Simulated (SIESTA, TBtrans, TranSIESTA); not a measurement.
# Transport through 5 atomic layers of Ge(001), Ge-terminated, between Au(100) leads (relaxed at zero bias, lead layers held), part 2 of 5

Aim: how much does the transmission of 5 atomic layers of Ge(001), Ge-terminated, between Au(100) leads (relaxed at zero bias, lead layers held) hang on the level of theory, and what does each level cost? The current runs along the third cell vector; the first and last atoms are layers of the leads.

SIESTA 5.4.2, TranSIESTA 5.4.2 and TBtrans 5.4.2; PBE, numerical atomic orbitals (DZP), PseudoDojo norm-conserving files converted to PSML; other levels are named step by step (the session's first sound run).

So far. Step 2 (Relaxation with the leads held): The path lists 13 of the run's 14 geometries; the energy of the last one is missing from the table. From the first geometry to the last the energy changes by -0.280 eV. Step 3 (The electrode): SIESTA lists orbital radii in bohr. The longest on the lead's atoms, 6.13 bohr, is 3.24 Å, so two such orbitals overlap up to 6.49 Å; the nearest atoms of layers two apart are 10.63 Å apart.

### Step 4. The junction at zero bias, case PBE, DZP

This step: PBE, numerical atomic orbitals (DZP), PseudoDojo norm-conserving files converted to PSML; open system by non-equilibrium Green functions (TranSIESTA 5.4.2).

System of this step: 5 atomic layers of Ge(001), Ge-terminated, between Au(100) leads as built, then relaxed. The cell holds 31 atoms: 26 Au and 5 Ge. Cell: a = 4.170 Å, b = 4.170 Å, c = 33.895 Å, α = 90.0°, β = 90.0°, γ = 90.0°. Regions: left electrode layer, 8 atoms (8 Au); scattering region, 15 atoms (10 Au and 5 Ge); right electrode layer, 8 atoms (8 Au). The structure's axis is c.

The scattering region is made self-consistent with the leads attached; the density comes from a contour in the complex plane, and the charge is free to flow in or out.

DEV.fdf reads:

```
SystemLabel DEV
NumberOfAtoms 31
NumberOfSpecies 2
%block ChemicalSpeciesLabel
  1 79 Au
  2 32 Ge
%endblock ChemicalSpeciesLabel
LatticeConstant 1.0 Ang
%block LatticeVectors
  4.170000 0.000000 0.000000
  0.000000 4.170000 0.000000
  0.000000 0.000000 33.895206
%endblock LatticeVectors
AtomicCoordinatesFormat Ang
%block AtomicCoordinatesAndAtomicSpecies
  0.000000 0.000000 1.042500 1
  2.085000 2.085000 1.042500 1
  2.085000 0.000000 3.127500 1
  0.000000 2.085000 3.127500 1
  0.000000 0.000000 5.212500 1
  2.085000 2.085000 5.212500 1
  2.085000 0.000000 7.297500 1
  0.000000 2.085000 7.297500 1
  -0.000000 -0.000000 9.309218 1
  2.085000 2.085000 9.289566 1
  2.085000 0.000000 11.233937 1
  -0.000000 2.085000 11.454477 1
  0.000000 0.000000 13.006422 2
  2.085000 -0.000000 14.480482 2
  2.085000 2.085000 15.906889 2
  0.000000 2.085000 17.335949 2
  0.000000 0.000000 18.818758 2
  2.085000 0.000000 20.378970 1
  -0.000000 2.085000 20.611392 1
  0.000000 0.000000 22.548599 1
  2.085000 2.085000 22.572477 1
  2.085000 -0.000000 24.578818 1
  -0.000000 2.085000 24.578402 1
  0.000000 0.000000 26.597706 1
  2.085000 2.085000 26.597706 1
  2.085000 0.000000 28.682706 1
  0.000000 2.085000 28.682706 1
  0.000000 0.000000 30.767706 1
  2.085000 2.085000 30.767706 1
  2.085000 0.000000 32.852706 1
  0.000000 2.085000 32.852706 1
%endblock AtomicCoordinatesAndAtomicSpecies
XC.Functional GGA
XC.Authors PBE
PAO.BasisSize DZP
PAO.EnergyShift 0.01 Ry
PAO.SplitNorm 0.15
Mesh.Cutoff 300 Ry
ElectronicTemperature 300 K
Spin non-polarized
MaxSCFIterations 200
SCF.MustConverge true
SCF.DM.Tolerance 0.002
SCF.H.Tolerance 0.03 eV
TS.SCF.DM.Tolerance 0.0001
TS.SCF.H.Tolerance 2.205e-04 Ry
SCF.Mixer.Method Pulay
SCF.Mixer.Weight 0.05
SCF.Mixer.History 10
WriteMullikenPop 1
%block kgrid.MonkhorstPack
  6 0 0 0.0
  0 6 0 0.0
  0 0 2 0.0
%endblock kgrid.MonkhorstPack
%block TS.Elecs
  Left
  Right
%endblock TS.Elecs
%block TS.Elec.Left
  HS ELEC.TSHS
  DM-init bulk
  chemical-potential Left
  semi-inf-direction -A3
  electrode-position 1
  bulk true
  Eta 0.0001 eV
  Out-of-core true
  tbt.Out-of-core false
%endblock TS.Elec.Left
%block TS.Elec.Right
  HS ELEC.TSHS
  DM-init bulk
  chemical-potential Right
  semi-inf-direction +A3
  electrode-position end -1
  bulk true
  Eta 0.0001 eV
  Out-of-core true
  tbt.Out-of-core false
%endblock TS.Elec.Right
%block TS.ChemPots
  Left
  Right
%endblock TS.ChemPots
%block TS.ChemPot.Left
  mu V/2
  contour.eq
    begin
      C-Left
      T-Left
    end
%endblock TS.ChemPot.Left
%block TS.Contour.C-Left
  part circle
  from -130.0 eV + V/2 to -10 kT + V/2
  points 40
  method g-legendre
%endblock TS.Contour.C-Left
%block TS.Contour.T-Left
  part tail
  from prev to inf
  points 10
  method g-fermi
%endblock TS.Contour.T-Left
%block TS.ChemPot.Right
  mu -V/2
  contour.eq
    begin
      C-Right
      T-Right
    end
%endblock TS.ChemPot.Right
%block TS.Contour.C-Right
  part circle
  from -130.0 eV - V/2 to -10 kT - V/2
  points 40
  method g-legendre
%endblock TS.Contour.C-Right
%block TS.Contour.T-Right
  part tail
  from prev to inf
  points 10
  method g-fermi
%endblock TS.Contour.T-Right
TS.Elecs.Neglect.Principal true
TS.Contours.Eq.Pole 2.5 eV
%block TS.Contours.nEq
  neq
%endblock TS.Contours.nEq
%block TS.Contour.nEq.neq
  part line
  from -|V|/2 - 5 kT to |V|/2 + 5 kT
  delta 0.02 eV
  method mid-rule
%endblock TS.Contour.nEq.neq
Diag.ParallelOverK true
SaveElectrostaticPotential true
DM.UseSaveDM true
SolutionMethod transiesta
TS.Voltage 0 eV
TS.SCF.dQ.Converge false
TS.Contours.nEq.Eta 0.005 eV
```

On the command line:

```
$ OMP_NUM_THREADS=1 mpirun -n 4 siesta DEV.fdf > dzp.scf0.out
```

Output:

```text
[set-up: chosen lines alone; mixer, timer, moment and ruler lines and repeats of a warning are left out throughout]
                           *  WELCOME TO SIESTA  *
reinit: Reading from file DEV.fdf
reinit: System Label: DEV
Semicore shell(s) with  8 electrons included in the valence for Au
Semicore shell(s) with 10 electrons included in the valence for Ge
# WARNING: This information might be incomplete!
siesta: System type = bulk
initatomlists: Number of atoms, orbitals, and projectors:     31   584   740
redata: Spin configuration                          = none
redata: Mesh Cutoff                                 =   300.0000 Ry
redata: Max. number of SCF Iter                     =      200
Total number of electrons:   564.000000
siesta: k-grid: Number of k-points = 46
Electrode: Left has very few k-points in the semi-infinite direction, at least 20 is recommended.
ts: Voltage                                         =    0.0000 Volts
ts: Electronic temperature                          =  300.000000 K
ts: Solution method                                 =    BTD
ts:           >> Electrodes <<
ts: >> Left
ts:   Semi-infinite direction for electrode         = negative wrt. E3
ts:   Chemical shift                                =    0.000000 eV
ts:   Electronic temperature                        =  300.000000 K
ts:   Bulk H, S in electrode region                 =    T
ts: >> Right
ts:   Semi-infinite direction for electrode         = positive wrt. E3
ts:   Chemical shift                                =    0.000000 eV
ts:   Electronic temperature                        =  300.000000 K
ts:   Bulk H, S in electrode region                 =    T
ts:            >> Residual contour <<
ts:    Number of poles                              =   16
ts:          >> Equilibrium contour <<
 Left principal cell is perfect!
 Right principal cell is perfect!
Attempting to read DM, EDM from TSDE file... Failed...
Attempting to read DM from file... Failed...
transiesta: Initialization run using siesta
InitMesh: MESH = 48 x 48 x 360 = 829440
InitMesh: Mesh cutoff (required, used) =   300.000   311.767 Ry
[...]
iscf     Eharris(eV)        E_KS(eV)     FreeEng(eV)     dDmax    Ef(eV) dHmax(eV)
   scf:    1  -114172.358402  -116025.989018  -116026.015059  1.755195 -0.023349316.623282
   scf:    2   -66070.133400  -101799.686137  -101799.725679  9.899247  6.873523**********
   scf:    3  -119016.058634  -116798.053366  -116798.088700  9.928973  0.272417110.695029
   scf:    4  -116941.925258  -116908.333580  -116908.362086  0.246588  0.087119 26.495984
   scf:    5  -116917.192588  -116914.585781  -116914.610649  0.130608 -0.049300 38.079188
   scf:    6  -116920.091331  -116918.871127  -116918.895785  0.062227 -0.117856 37.943486
   scf:    7  -116971.618917  -116951.269687  -116951.289704  0.403345 -1.485534 23.680282
   scf:    8  -116967.186970  -116964.070961  -116964.089760  0.286920 -2.064905  6.020085
   scf:    9  -116964.490001  -116964.349860  -116964.368592  0.022810 -2.129283  2.257702
   scf:   10  -116964.538824  -116964.516663  -116964.535722  0.019817 -2.191195  1.844963
   scf:   11  -116964.377160  -116964.514202  -116964.533367  0.015944 -2.235849  1.522368
   scf:   12  -116964.493855  -116964.573609  -116964.592596  0.022926 -2.211562  1.861831
   scf:   13  -116964.393039  -116964.553523  -116964.572956  0.014451 -2.249501  2.469490
   scf:   14  -116964.527185  -116964.592246  -116964.611415  0.012129 -2.229749  1.170840
   scf:   15  -116964.600286  -116964.604061  -116964.623347  0.006361 -2.243324  0.196914
   scf:   16  -116964.604582  -116964.604700  -116964.623959  0.003467 -2.247004  0.096005
   scf:   17  -116964.604860  -116964.604807  -116964.624069  0.000554 -2.248234  0.037459
   scf:   18  -116964.604998  -116964.604911  -116964.624159  0.001402 -2.251021  0.020569
SCF Convergence by DM+H criterion
max |DM_out - DM_in|         :     0.0014021385
max |H_out - H_in|      (eV) :     0.0205691138
SCF cycle converged after 18 iterations
[...]
*  WELCOME TO TRANSIESTA  *
[...]
transiesta: Initializing bulk DM in electrodes.
[...]
transiesta: Charge distribution, target =    564.00000
Total charge                  [Q]  :    564.02770
Device                        [D]  :    258.86491
Left                          [E1] :   150.85302
Left                 / device [C1] :     1.15335
Right                         [E2] :   150.85302
Right                / device [C2] :     1.15641
Other                         [O]  :      1.14698
Excess charge                [dQ]  :  2.76970E-02
ts-q:         D        E1        C1        E2        C2         dQ
ts-q:   259.528   150.853     1.490   150.853     1.477  0.135E+01
[...]
iscf     Eharris(eV)        E_KS(eV)     FreeEng(eV)     dDmax    Ef(eV) dHmax(eV)
ts-scf:    1  -136521.485155  -136520.448130  -136520.448130  0.277792 -2.251021 11.970893
ts-q:   258.345   150.853     1.167   150.853     1.200 -0.435E+00
ts-scf:    2  -136477.906682  -136506.272204  -136506.272204  0.388770 -2.251021  9.922946
ts-q:   259.003   150.853     1.303   150.853     1.244  0.403E+00
[... further lines left out ...]
ts-q:   258.801   150.853     1.100   150.853     1.131 -0.115E+00
ts-scf:    8  -136503.726934  -136507.040365  -136507.040365  0.040308 -2.251021  2.496374
ts-q:   258.869   150.853     1.162   150.853     1.172  0.547E-01
ts-scf:    9  -136511.438872  -136509.270353  -136509.270353  0.030923 -2.251021  0.281377
ts-q:   258.715   150.853     0.995   150.853     1.059 -0.379E+00
ts-scf:   10  -136496.390355  -136503.423368  -136503.423368  0.072371 -2.251021  5.641758
ts-q:   258.775   150.853     1.073   150.853     1.109 -0.191E+00
ts-scf:   11  -136509.289733  -136506.335350  -136506.335350  0.027664 -2.251021  3.190461
ts-q:   258.803   150.853     1.106   150.853     1.151 -0.869E-01
ts-scf:   12  -136509.702772  -136508.006212  -136508.006212  0.017142 -2.251021  2.736765
ts-q:   258.854   150.853     1.159   150.853     1.169  0.350E-01
ts-scf:   13  -136511.228736  -136509.646696  -136509.646696  0.027953 -2.251021  0.377732
ts-q:   258.861   150.853     1.166   150.853     1.174  0.541E-01
ts-scf:   14  -136510.149634  -136509.897031  -136509.897031  0.003388 -2.251021  0.155955
ts-q:   258.865   150.853     1.170   150.853     1.176  0.633E-01
ts-scf:   15  -136510.150275  -136510.023146  -136510.023146  0.002000 -2.251021  0.010070
ts-q:   258.865   150.853     1.170   150.853     1.176  0.628E-01
ts-scf:   16  -136510.013777  -136510.018494  -136510.018494  0.000099 -2.251021  0.003681
ts-q:   258.865   150.853     1.169   150.853     1.175  0.624E-01
ts-scf:   17  -136510.000606  -136510.009589  -136510.009589  0.000103 -2.251021  0.004938
ts-q:   258.865   150.853     1.169   150.853     1.175  0.628E-01
ts-scf:   18  -136510.018482  -136510.014002  -136510.014002  0.000159 -2.251021  0.003711
ts-q:   258.865   150.853     1.169   150.853     1.175  0.625E-01
ts-scf:   19  -136510.004559  -136510.009300  -136510.009300  0.000037 -2.251021  0.000748
SCF Convergence by DM+H criterion
max |DM_out - DM_in|         :     0.0000367844
max |H_out - H_in|      (eV) :     0.0007476026
     Q(TS) - Q(dev)          :     0.0625497138
SCF cycle converged after 19 iterations
[...]
siesta: E_KS(eV) =          -116964.3847
[...]
Max    2.413588    constrained
[...]
Max    2.413588    constrained
[...]
transiesta: Charge distribution, target =    564.00000
Total charge                  [Q]  :    564.06255
Device                        [D]  :    258.86503
Left                          [E1] :   150.85302
Left                 / device [C1] :     1.16917
Right                         [E2] :   150.85302
Right                / device [C2] :     1.17533
Other                         [O]  :      1.14698
Excess charge                [dQ]  :  6.25497E-02
[...]
siesta: Final energy (eV):
siesta:  Band Struct. =  -18083.321728
siesta:       Kinetic =   39171.901081
siesta:       Hartree =   56209.805158
siesta:         Edftu =       0.000000
siesta:       Eso     =       0.000000
siesta:    Ext. field =       0.000000
siesta:         Exch. =  -20157.891823
siesta:         Corr. =   -1229.388226
siesta:     Bulk bias =       0.000000
siesta:   Exch.-corr. =  -21387.280049
siesta:  Ion-electron = -154477.200877
siesta:       Ion-ion =  -36481.610010
siesta:       Ekinion =       0.000000
siesta: D3 dispersion =       0.000000
siesta:         Total = -116964.384697
ts:         E-dN  =       0.000000
ts:     Band Stru =   -7908.370818
ts:       Kinetic =   20705.212529
ts:      Ion-elec = -155556.136928
ts:         Total = -136510.009300
siesta:         Fermi =      -2.251021
siesta: Atomic forces (eV/Ang):
siesta:      1   -0.000000   -0.000000   -0.005953
siesta:      2    0.000000    0.000000   -0.005963
siesta:      3   -0.000000    0.000000   -0.020636
siesta:      4    0.000000   -0.000000   -0.020639
siesta:      5   -0.000000    0.000000   -0.097324
siesta:      6   -0.000000    0.000000   -0.031109
siesta:      7   -0.000000    0.000000    2.043721
siesta:      8    0.000000   -0.000000    1.973486
siesta:      9    0.000000    0.000000   -2.162136
siesta:     10   -0.000000   -0.000001   -2.413588
siesta:     11    0.000001    0.000004   -0.058349
siesta:     12   -0.000001    0.000003   -0.060297
siesta:     13   -0.000000   -0.000002    0.009775
siesta:     14    0.000000   -0.000003    0.018156
siesta:     15    0.000000   -0.000007    0.023191
siesta:     16   -0.000000    0.000001    0.029742
siesta:     17    0.000001    0.000000    0.024746
siesta:     18   -0.000000    0.000003    0.038910
siesta:     19   -0.000001    0.000003   -0.009180
siesta:     20    0.000000   -0.000000    0.069681
siesta:     21   -0.000000   -0.000001    0.066247
siesta:     22    0.000000    0.000000    1.836326
siesta:     23    0.000000    0.000000    1.806879
siesta:     24   -0.000000    0.000000   -1.617145
siesta:     25    0.000000   -0.000000   -1.610290
siesta:     26   -0.000000    0.000000    0.044691
siesta:     27   -0.000000    0.000000    0.073819
siesta:     28    0.000000    0.000000    0.020772
siesta:     29   -0.000000    0.000000    0.020770
siesta:     30   -0.000000    0.000000    0.006042
siesta:     31    0.000000    0.000000    0.006041
siesta: ----------------------------------------
siesta:    Tot    0.000000    0.000000    0.000385
[...]
WARNING: BASIS_ENTHALPY and BASIS_HARRIS_ENTHALPY files are deprecated. They will be removed in future releases.
[...]
Mulliken Atomic Populations:
Atom #   charge [q] valence [e]  Species
     1     0.000000   19.000000  Au
     2     0.000000   19.000000  Au
     3    -0.000000   19.000000  Au
     4     0.000000   19.000000  Au
     5     0.000841   18.999159  Au
     6    -0.000192   19.000192  Au
     7     0.000665   18.999335  Au
     8    -0.012410   19.012410  Au
     9     0.007170   18.992830  Au
    10    -0.078925   19.078925  Au
    11     0.177819   18.822181  Au
    12     0.408543   18.591457  Au
    13    -0.633513   14.633513  Ge
    14     0.099413   13.900587  Ge
    15     0.003562   13.996438  Ge
    16     0.096080   13.903920  Ge
    17    -0.624078   14.624078  Ge
    18     0.404592   18.595408  Au
    19     0.170792   18.829208  Au
    20     0.001998   18.998002  Au
    21    -0.068330   19.068330  Au
    22    -0.003355   19.003355  Au
    23     0.000952   18.999048  Au
    24    -0.007263   19.007263  Au
    25    -0.007498   19.007498  Au
    26     0.000080   18.999920  Au
    27     0.000508   18.999492  Au
    28    -0.000000   19.000000  Au
    29     0.000000   19.000000  Au
    30    -0.000000   19.000000  Au
    31    -0.000000   19.000000  Au
--------------------
 Total    -0.062550
[...]
Job completed
Job completed
```

Wall time 7.8 min (4 MPI ranks of Arm Neoverse V1, shared host); peak memory 1.2 GiB.

This step gave:

| Quantity | Value |
| --- | --- |
| orbitals | 584 |
| excess charge of the open region | 0.0625 e |

The open region is not held to a fixed charge; it ends 0.062 electron over neutrality, which can shift levels.

[end of part 2 of 5]

[Logs are printed without paths, hosts, clocks, repeated set-up lines and the standing remarks that a program may print on its own settings, such as how far it seeks lower states.]

[Hosts, paths, dates, database ids (printed as entryN), source tags and the programs' standing remarks are cut or masked in the printed files.]

[The hand estimate by Mott's formula is printed only where it lies within 25 % of the full integral.]
